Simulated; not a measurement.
# Simulated STM of 1 layer of PbS on Ag(100), part 2 of 3

Wanted: filled- and empty-state images of 1 layer of PbS on Ag(100).

Plane-wave DFT, PBE-D3(BJ), built-in PAW (the session's first sound run).

So far, work function, upper face (eV): step 2 (relaxing the slab) 4.09.

### 3. Band densities for the images

This step: plane-wave DFT, PBE-D3(BJ), built-in PAW; Tersoff-Hamann images.

In the Tersoff-Hamann model the current follows the density of the states between the Fermi level and the bias, at the tip's place. That density is a faint tail, so the mesh is dense, empty bands are added and converged tightly, and narrow windows give the spectrum.

Contents of input.yaml:

```yaml
crystal:
  lattice:
    - [4.20021428, 0.0, 0.0]
    - [0.0, 4.20021428, 0.0]
    - [0.0, 0.0, 25.735]
  atoms:
    - { symbol: Ag, position: [0.0, 0.5, 0.330289489] }
    - { symbol: Ag, position: [0.5, 0.0, 0.330289489] }
    - { symbol: Ag, position: [0.0, 0.0, 0.4097532543] }
    - { symbol: Ag, position: [0.5, 0.5, 0.4097532543] }
    - { symbol: Ag, position: [0.0, 0.5, 0.4863224838] }
    - { symbol: Ag, position: [0.5, 0.0, 0.4863224838] }
    - { symbol: Ag, position: [0.0, 0.0, 0.5582679496] }
    - { symbol: Ag, position: [0.5, 0.5, 0.5691763709] }
    - { symbol: S, position: [0.5, 0.5, 0.6672101315] }
    - { symbol: Pb, position: [0.0, 0.0, 0.6676914574] }
kpoints:
  mp_grid: { grid: [14, 14, 1] }
hamiltonian:
  xc: pbe
  dispersion: d3bj
scf:
  occupations: { method: fermi_dirac, width: 0.05 }
  convergence: { dr2_threshold: 1.0e-09 }
  n_extra_bands: 22
efield:
  axis: 3
  dipole_correction: true
  ramp_position: 0.97
  ramp_width: 0.06
output:
  band_densities:
    - { e_range: [-0.2, 0] }
    - { e_range: [-0.7, 0] }
    - { e_range: [-1.5, 0] }
    - { e_range: [0, 0.2] }
    - { e_range: [0, 0.7] }
    - { e_range: [0, 1.5] }
    - { e_range: [-2.0, -1.8] }
    - { e_range: [-1.8, -1.6] }
    - { e_range: [-1.6, -1.4] }
    - { e_range: [-1.4, -1.2] }
    - { e_range: [-1.2, -1.0] }
    - { e_range: [-1.0, -0.8] }
    - { e_range: [-0.8, -0.6] }
    - { e_range: [-0.6, -0.4] }
    - { e_range: [-0.4, -0.2] }
    - { e_range: [0.2, 0.4] }
    - { e_range: [0.4, 0.6] }
    - { e_range: [0.6, 0.8] }
    - { e_range: [0.8, 1.0] }
    - { e_range: [1.0, 1.2] }
    - { e_range: [1.2, 1.4] }
    - { e_range: [1.4, 1.6] }
    - { e_range: [1.6, 1.8] }
    - { e_range: [1.8, 2.0] }
  band_residual_tolerance: 0.0001
  dos: { projected: true, e_range: [-5, 4] }
  write_potential: true
  write_density: true
  volumetric_format: npy
```

Launch:

```bash
$ dft run input.yaml --threads 4 --pin off --max-ram 6144MiB --backend cpu --events-out ev --progress --plain --runs-dir out
```

Numbers of over 12 decimals in the logs are rounded to 6 here.

The program printed:

```text
[...]
Crystal: 10 atoms, lattice volume = 454.012 Å³
Basis set: ecut = 420 eV, 8771 PW (Γ)
Bands: 108, of which v1, the nominal top of the filled ones, is band 86 counted from 1 (85 counted from 0)
Symmetry: 8 space group operations
[...]
k-points: 36 of 196
[...]
SCF iter   1: F=—  HF=-73536.301810 eV  |F-HF|=—  |Δ(HF+E_count)|=         —  Δρ=1.59e-3  dr2=2.97e-1  ethr=1.77e-3  p=-0.035 e·Å  D=-1.38e-2 V/Å  ΔV_dip=0.36 eV  dr2_dipole=1.90e-1  V_vac-E_F(+/−)=4.42/4.07 eV  ⟨swp⟩=6.5  Hψ=15928  notcnv=0  defer=336
[...]
SCF iter  11: F=-73536.294920 eV  HF=-73536.294920 eV  |F-HF|=7.42e-10  |Δ(HF+E_count)|=   1.59e-9  Δρ=2.26e-7  dr2=3.79e-10  ethr=1.00e-12  p=0.016 e·Å  D=6.29e-3 V/Å  ΔV_dip=-0.16 eV  dr2_dipole=1.36e-11  V_vac-E_F(+/−)=4.15/4.31 eV  ⟨swp⟩=18.0  Hψ=19141  notcnv=0
SCF 1 converged in 11 iterations: F = -73536.294920 eV  dr2 = 3.79e-10
[...]
SCF converged after 11 iterations
Free energy (F): -73536.294920 eV
[...]
Internal energy: -73536.270571 eV  (E = F + TS)
E sigma→0 (E₀):  -73536.282746 eV
Entropy (-TS):   -0.024349 eV (-2.435 meV/atom)
Fermi energy:    3.694710 eV
Dipole field:    D = 0.006291 V/Å  (p = 0.015785 e·Å, saw-weighted, corrected)
Work function:   Φ+ = 4.1457 eV   Φ− = 4.3077 eV
[...]
--- Band table (eV; the first three rows and the last of 36) ---
  k-point 0: bands = [... 82 lower, 1.3679, 1.3679, 2.2225, 4.5049, 5.4631, 5.8740, 5.8740, 6.8523, ... 18 higher]
  k-point 1: bands = [... 82 lower, 1.4054, 1.4478, 2.3006, 4.5548, 5.3216, 5.5979, 5.9876, 6.9028, ... 18 higher]
  k-point 2: bands = [... 82 lower, 1.5087, 1.6692, 2.5048, 4.5050, 4.7671, 5.3519, 6.3073, 6.5577, ... 18 higher]
  k-point 35: bands = [... 82 lower, 2.9003, 3.1261, 3.1261, 3.1977, 3.8691, 3.8893, 3.8893, 3.9243, ... 18 higher]
--- Band densities, each state counted as filled ---
  window                                       electrons  max residual (eV)  cut levels
  e_range: [-0.2, 0]                            0.755102             3.0e-6           0
  e_range: [-0.7, 0]                            2.275510             3.0e-6           0
  e_range: [-1.5, 0]                            4.989796             3.0e-6           0
  e_range: [0, 0.2]                             0.438776             3.2e-5           0
  e_range: [0, 0.7]                             1.520408             4.6e-5           0
  e_range: [0, 1.5]                             4.387755             4.9e-5           0
  e_range: [-2, -1.8]                           0.734694             8.0e-7           0
  e_range: [-1.8, -1.6]                         0.969388             1.6e-6           0
  e_range: [-1.6, -1.4]                         0.540816             1.6e-6           0
  e_range: [-1.4, -1.2]                         0.632653             1.8e-6           0
  e_range: [-1.2, -1]                           0.673469             2.7e-6           0
  e_range: [-1, -0.8]                           0.857143             2.6e-6           0
  e_range: [-0.8, -0.6]                         0.744898             2.8e-6           0
  e_range: [-0.6, -0.4]                         0.785714             2.7e-6           0
  e_range: [-0.4, -0.2]                         0.367347             2.7e-6           0
  e_range: [0.2, 0.4]                           0.581633             2.5e-5           0
  e_range: [0.4, 0.6]                           0.326531             4.6e-5           0
  e_range: [0.6, 0.8]                           0.316327             4.4e-5           0
  e_range: [0.8, 1]                             1.234694             4.9e-5           0
  e_range: [1, 1.2]                             0.693878             4.4e-5           0
  e_range: [1.2, 1.4]                           0.591837             4.4e-5           0
  e_range: [1.4, 1.6]                           0.326531             2.2e-5           0
  e_range: [1.6, 1.8]                           1.091837             4.3e-5           0
  e_range: [1.8, 2]                             0.734694             2.8e-5           0
```

Wall time 37 s (4 threads of Intel Xeon Platinum 8559C (Emerald Rapids), shared host); peak memory 2.4 GiB; 2.4 min of CPU time.

In the SCF lines HF is the Harris–Foulkes energy and dr2 the Hartree energy of the density residual, in eV; the loop may stop once dr2 is under the threshold and the program's other checks hold. Hψ counts applications of the Hamiltonian.

Numbers from this step:

```
energy at zero smearing        : -73536.2827 eV
work function, upper face      : 4.146 eV
work function, lower face      : 4.308 eV
dipole along the normal        : 0.01579 e·Å
decay constant at -0.2 V       : 1.240 Å⁻¹
decay constant at -0.7 V       : 1.271 Å⁻¹
decay constant at -1.5 V       : 1.250 Å⁻¹
decay constant at +0.2 V       : 1.231 Å⁻¹
decay constant at +0.7 V       : 1.108 Å⁻¹
decay constant at +1.5 V       : 1.075 Å⁻¹
step between the vacuum levels : -0.1619 eV
```

Tip height over the top atom over a1 and a2. Constant current at the density 3.508e-05 e/Å^3, sample bias +0.2 V.

Values in Å, 12 rows by 16 columns, each cell a mean:
```
3.39 3.37 3.32 3.24 3.13 2.99 2.83 2.67 2.62 2.74 2.91 3.06 3.19 3.28 3.35 3.38
3.33 3.31 3.26 3.19 3.08 2.95 2.79 2.66 2.62 2.71 2.86 3.01 3.13 3.23 3.29 3.33
3.22 3.20 3.15 3.08 2.98 2.86 2.74 2.64 2.62 2.68 2.79 2.92 3.03 3.11 3.18 3.21
3.05 3.03 2.99 2.93 2.85 2.76 2.69 2.64 2.63 2.66 2.72 2.80 2.89 2.96 3.02 3.05
2.82 2.81 2.78 2.74 2.71 2.68 2.66 2.65 2.65 2.65 2.67 2.69 2.72 2.76 2.80 2.82
2.64 2.64 2.63 2.63 2.63 2.64 2.65 2.66 2.66 2.65 2.64 2.63 2.63 2.63 2.64 2.64
2.70 2.69 2.68 2.66 2.65 2.65 2.65 2.66 2.66 2.65 2.65 2.65 2.66 2.67 2.69 2.70
2.92 2.90 2.86 2.81 2.76 2.71 2.67 2.65 2.64 2.66 2.68 2.73 2.78 2.84 2.88 2.91
3.13 3.11 3.06 2.99 2.91 2.80 2.71 2.64 2.63 2.67 2.75 2.85 2.95 3.03 3.09 3.12
3.27 3.25 3.20 3.13 3.02 2.90 2.76 2.65 2.62 2.69 2.82 2.96 3.07 3.16 3.23 3.26
3.36 3.34 3.29 3.22 3.11 2.97 2.81 2.66 2.62 2.72 2.88 3.04 3.16 3.26 3.32 3.36
3.40 3.38 3.33 3.25 3.14 3.00 2.83 2.67 2.62 2.74 2.91 3.07 3.20 3.29 3.36 3.39
```
Columns: a1 from 0 to 0.967; rows upwards: a2 from 0 to 0.967.

Tip height over the top atom over a1 and a2. Constant current at the density 8.874e-07 e/Å^3, sample bias +0.2 V.

Ten even steps from '_' (4.17 Å) to '@' (4.79 Å), each cell a mean:
```
@@@@@@@@@@%%%%####**++====----------====++**####%%%%@@@@@@@@
@@@@@@@@@@%%%%##****++====----::----====++****##%%%%@@@@@@@@
@@@@@@%%%%%%####**++++==----::::::----==++++**####%%%%%%@@@@
%%%%%%%%%%####****++====--::::::::::--====++****####%%%%%%%%
%%%%########****++====--::::::..::::::--====++****########%%
######******++++====--::::..........::::--====++++******####
******++++++====----::::..............::::----====++++++****
++++++======------::::....__________....::::------======++++
======--------::::......______________......::::--------====
--------::::::::......__________________......::::::::------
------::::::::......______________________......::::::::----
--------::::::::....______________________....::::::::------
------------::::::....__________________....::::::----------
============----::::......__________......::::----==========
**++++++++++====----::::......__......::::----====++++++++++
**********++++++==----::::..........::::----==++++++********
##########****++++====--::::......::::--====++++****########
%%%%%%%%######**++++==----::::::::::----==++++**######%%%%%%
@@@@@@%%%%%%####**++++==----::::::----==++++**####%%%%%%@@@@
@@@@@@@@%%%%%%##****++==----::::::----==++****##%%%%%%@@@@@@
@@@@@@@@@@%%%%####**++====----------====++**####%%%%@@@@@@@@
@@@@@@@@@@%%%%####**++====----------====++**####%%%%@@@@@@@@
```
Columns: a1 from 0 to 0.967; rows upwards: a2 from 0 to 0.967.

Tip height over the top atom over a1 and a2. Constant current at the density 5.548e-05 e/Å^3, sample bias -0.2 V.

Values in Å, 12 rows by 16 columns, each cell a mean:
```
3.35 3.33 3.28 3.21 3.10 2.98 2.83 2.70 2.67 2.76 2.90 3.04 3.16 3.24 3.31 3.34
3.29 3.27 3.23 3.15 3.06 2.94 2.81 2.71 2.69 2.75 2.87 2.99 3.10 3.19 3.25 3.29
3.18 3.16 3.12 3.05 2.97 2.88 2.80 2.74 2.73 2.76 2.83 2.92 3.01 3.09 3.14 3.17
3.03 3.01 2.98 2.93 2.88 2.83 2.80 2.79 2.78 2.79 2.81 2.85 2.90 2.95 3.00 3.02
2.83 2.82 2.81 2.79 2.79 2.80 2.82 2.83 2.83 2.82 2.81 2.80 2.79 2.80 2.81 2.82
2.68 2.69 2.70 2.72 2.76 2.80 2.83 2.85 2.85 2.84 2.81 2.78 2.74 2.71 2.69 2.68
2.73 2.73 2.73 2.74 2.77 2.80 2.82 2.84 2.85 2.83 2.81 2.78 2.76 2.74 2.73 2.73
2.91 2.89 2.87 2.84 2.82 2.81 2.81 2.81 2.81 2.81 2.81 2.81 2.83 2.86 2.88 2.90
3.10 3.08 3.04 2.98 2.91 2.85 2.80 2.77 2.76 2.78 2.82 2.88 2.95 3.01 3.06 3.09
3.23 3.21 3.17 3.10 3.01 2.90 2.80 2.73 2.71 2.76 2.85 2.95 3.05 3.13 3.19 3.22
3.32 3.30 3.25 3.18 3.08 2.96 2.82 2.71 2.68 2.75 2.88 3.02 3.13 3.22 3.28 3.31
3.36 3.34 3.29 3.22 3.11 2.98 2.83 2.70 2.67 2.76 2.90 3.05 3.16 3.25 3.32 3.35
```
Columns: a1 from 0 to 0.967; rows upwards: a2 from 0 to 0.967.

Tip height over the top atom over a1 and a2. Constant current at the density 5.193e-06 e/Å^3, sample bias -1.5 V.

Ten even steps from '_' (4.42 Å) to '@' (4.66 Å), each cell a mean:
```
@@@@@@@@%%####**++==--::..__________..::--==++**####%%@@@@@@
@@@@@@%%%%##**++==--::::..__________..::::--==++**##%%%%@@@@
%%%%%%%%####**++==--::....__________....::--==++**####%%%%%%
########****++==----::..______________..::----==++****######
********++++==----::....______________....::----==++++******
++++++======----::::....______________....::::----======++++
----------::::::......__________________......::::::--------
::::::::::..........______________________..........::::::::
..........__________________________________________........
____________________________________________________________
____________________________________________________________
____________________________________________________________
____________________________________________________________
::::..............__________________________..............::
--------::::::::......__________________......::::::::------
==========----::::......______________......::::----========
******++++====----::....______________....::----====++++****
######****++++==----::..______________..::----==++++****####
%%%%%%####****++==--::....__________....::--==++****####%%%%
@@@@@@%%%%##**++==--::....__________....::--==++**##%%%%@@@@
@@@@@@@@%%####**++==--::..__________..::--==++**####%%@@@@@@
@@@@@@@@%%%%##**++==--::..__________..::--==++**##%%%%@@@@@@
```
Columns: a1 from 0 to 0.967; rows upwards: a2 from 0 to 0.967.

Density over a1 and a2. Constant height 4.5 Å over the top atom, sample bias -1.5 V.

Ten even steps from '0' (4.32 × 1e-6 e/Å³) to '9' (7.89 × 1e-6 e/Å³), each cell a mean:
```
999887654321000000012345678899
998876543321000000012334567889
887766543211000000011234566778
766655432211000000011223455666
555544332110000000001123344555
444333221110000000001112233344
222222111000000000000011122222
111111100000000000000000111111
000000000000000000000000000000
000000000000000000000000000000
000000000000000000000000000000
000000000000000000000000000000
000000000000000000000000000000
111111000000000000000000011111
222221111000000000000011112222
333332221100000000000112223333
555443322110000000001122334455
666654432211000000011223445666
777765543211000000011234556777
988876543221000000012234567888
999887654321000000012345678899
999887654321000000012345678899
```
Columns: a1 from 0 to 0.967; rows upwards: a2 from 0 to 0.967.

Local density of states 4 A over the top atom against energy, zero at the Fermi level; values in e/(Å³ eV):

```tsv
energy (eV)	mean over the cell	over S (atom 9)	over Pb (atom 10)
-1.90	9.3e-6	1.7e-5	4.4e-6
-1.70	9.0e-6	1.5e-5	8.0e-6
-1.50	4.6e-6	9.0e-6	2.9e-6
-1.30	8.5e-6	1.1e-5	8.6e-6
-1.10	1.4e-5	1.5e-5	1.6e-5
-0.90	1.2e-5	1.5e-5	1.3e-5
-0.70	8.4e-6	8.6e-6	1.2e-5
-0.50	1.3e-5	1.4e-5	1.9e-5
-0.30	1.0e-5	2.5e-6	2.9e-5
-0.10	2.4e-5	1.4e-5	5.0e-5
0.10	1.5e-5	6.6e-6	3.6e-5
0.30	3.2e-5	1.2e-5	6.5e-5
0.50	2.5e-5	9.6e-6	5.0e-5
0.70	4.0e-5	1.9e-5	7.3e-5
0.90	1.4e-4	4.5e-5	3.0e-4
1.10	6.1e-5	2.1e-5	1.4e-4
1.30	3.5e-5	7.0e-6	9.2e-5
1.50	7.2e-5	4.7e-5	1.1e-4
1.70	4.2e-4	2.8e-4	6.1e-4
1.90	1.8e-4	1.2e-4	2.4e-4
```

States from 0 to 1.5 eV. Planar mean of the window's density against height over the top atom:

```tsv
height over the top atom (Å)	planar mean of the window's density (e/Å³)
1.50	0.0115
1.75	0.00751
2.00	0.00470
2.25	0.00287
2.50	0.00173
2.75	0.00103
3.00	6.1e-4
3.25	3.6e-4
3.50	2.1e-4
3.75	1.2e-4
4.00	7.2e-5
4.25	4.2e-5
4.50	2.5e-5
4.75	1.4e-5
5.00	8.3e-6
5.25	4.9e-6
5.50	2.8e-6
5.75	1.7e-6
6.00	9.8e-7
6.25	5.8e-7
6.50	3.4e-7
6.75	2.1e-7
7.00	1.2e-7
```

Projected DOS per atom over height of the atomic layer and energy from the Fermi level. Layers: Ag2 Ag2 Ag2 Ag2 PbS from below.

Values in states/eV, 22 rows by 5 columns, each cell a mean:
```
0.19 0.14 0.11 0.11 0.50
0.22 0.13 0.10 0.13 0.42
0.36 0.13 0.12 0.15 0.56
0.10 0.10 0.10 0.11 0.64
0.13 0.13 0.13 0.10 0.43
0.15 0.19 0.16 0.16 0.71
0.14 0.14 0.16 0.09 0.28
0.30 0.29 0.26 0.21 0.52
0.14 0.15 0.14 0.13 0.20
0.27 0.19 0.17 0.18 0.32
0.25 0.17 0.16 0.20 0.27
0.33 0.27 0.20 0.34 0.81
0.25 0.21 0.18 0.23 0.72
0.24 0.20 0.20 0.29 0.89
0.22 0.19 0.22 0.38 0.99
0.27 0.22 0.24 0.30 0.85
1.77 1.58 1.45 1.07 0.70
4.94 4.20 3.55 2.51 0.53
4.89 2.45 3.32 3.70 0.57
4.22 2.38 2.41 4.34 0.58
3.60 3.65 3.61 4.27 0.51
2.58 2.90 2.21 2.88 0.15
```
Columns: height of the atomic layer (Å) from 8.5 to 17.2 (not evenly spaced); rows upwards: energy from the Fermi level (eV) from -4.97 to 3.92.

Band density in the ca plane at fractional y = 0.000, with atoms of Ag and Pb within 0.2 Å of it.

Ten steps, logarithmic in the rise over the least value, from '0' (0.00 × 1e-2 Å⁻³) to '9' (2.96 × 1e-2 Å⁻³), each cell a mean:
```
56554368756665434787677656467764310000000000
56655445556665542455666643367654210000000000
55555444556555554455655532355543110000000000
56655444555467655555544321133322100000000000
58975444555589755544433221112211000000000000
68975444555699855444433221111111000000000000
57854444555578655544443321122221100000000000
55555444555556554455555431244432100000000000
55555444556655543455666543456653210000000000
56654357656665433665677644367764210000000000
56554378856665435898677667577764310000000000
```
Columns run along c (16.0 Å, from fractional 0.31 to 0.93 of the cell), rows up along a (4.2 Å). Atoms in or near the plane, at fractional coordinates: Ag at (0.33, 0.50), Ag at (0.41, 0.00), Ag at (0.49, 0.50), Ag at (0.56, 0.00), Pb at (0.67, 0.00).

Band density in the ca plane at fractional y = 0.000, with atoms of Ag and Pb within 0.2 Å of it.

Ten even steps from '0' (0.00 × 1e-2 Å⁻³) to '9' (8.50 × 1e-2 Å⁻³), each cell a mean:
```
00256221100003641232110133100000000000000000
00111111100001111221100122100000000000000000
00001111001001111111000111000000000000000000
00001111122100111000000000000000000000000000
10001111584100000000000000000000000000000000
10001111695100000000000000000000000000000000
00001111443100000000000000000000000000000000
00001111111101111100000000000000000000000000
00011111100000111111000111000000000000000000
00133111100001321222110122100000000000000000
00278221100014972232120233200000000000000000
```
Columns run along c (16.0 Å, from fractional 0.36 to 0.98 of the cell), rows up along a (4.2 Å). Atoms in or near the plane, at fractional coordinates: Ag at (0.41, 0.00), Ag at (0.49, 0.50), Ag at (0.56, 0.00), Pb at (0.67, 0.00).

Band density in the ca plane at fractional y = 0.000, with atoms of Ag and Pb within 0.2 Å of it.

Ten even steps from '0' (-0.01 Å⁻³) to '9' (0.18 Å⁻³), each cell a mean:
```
11367321111124652222210123110000000000000000
11122221111111222222222222110000000000000000
11111111111111222111111111100000000000000000
11111111222111111111111111000000000000000000
11111112564111111110111110000000000000000000
21111111585111111100111110000000000000000000
11111112343111111111111110000000000000000000
11111111111111111111111111100000000000000000
11111111111111222221122221110000000000000000
11244221111112322222221222110000000000000000
11489321111125973232110123210000000000000000
```
Columns run along c (16.0 Å, from fractional 0.36 to 0.98 of the cell), rows up along a (4.2 Å). Atoms in or near the plane, at fractional coordinates: Ag at (0.41, 0.00), Ag at (0.49, 0.50), Ag at (0.56, 0.00), Pb at (0.67, 0.00).

By hand: a state at energy E under a flat barrier decays with κ = 0.512 √(barrier in eV) Å⁻¹. For the window at +0.2 V the mean barrier is 4.15 − (+0.10) = 4.05 eV, so κ = 1.03 Å⁻¹ for states at the zone centre; the fit gives 1.23 Å⁻¹. It is larger, as for states with momentum along the surface, which decay faster.

Over the biases and setpoints the corrugation runs from 0.24 to 1.1 Å.

[end of part 2 of 3]

[Logs are printed without paths, hosts, clocks, repeated set-up lines and the standing remarks that a program may print on its own settings, such as how far it seeks lower states.]

[Hosts, paths, dates, database ids (printed as entryN), source tags and the programs' standing remarks are cut or masked in the printed files.]
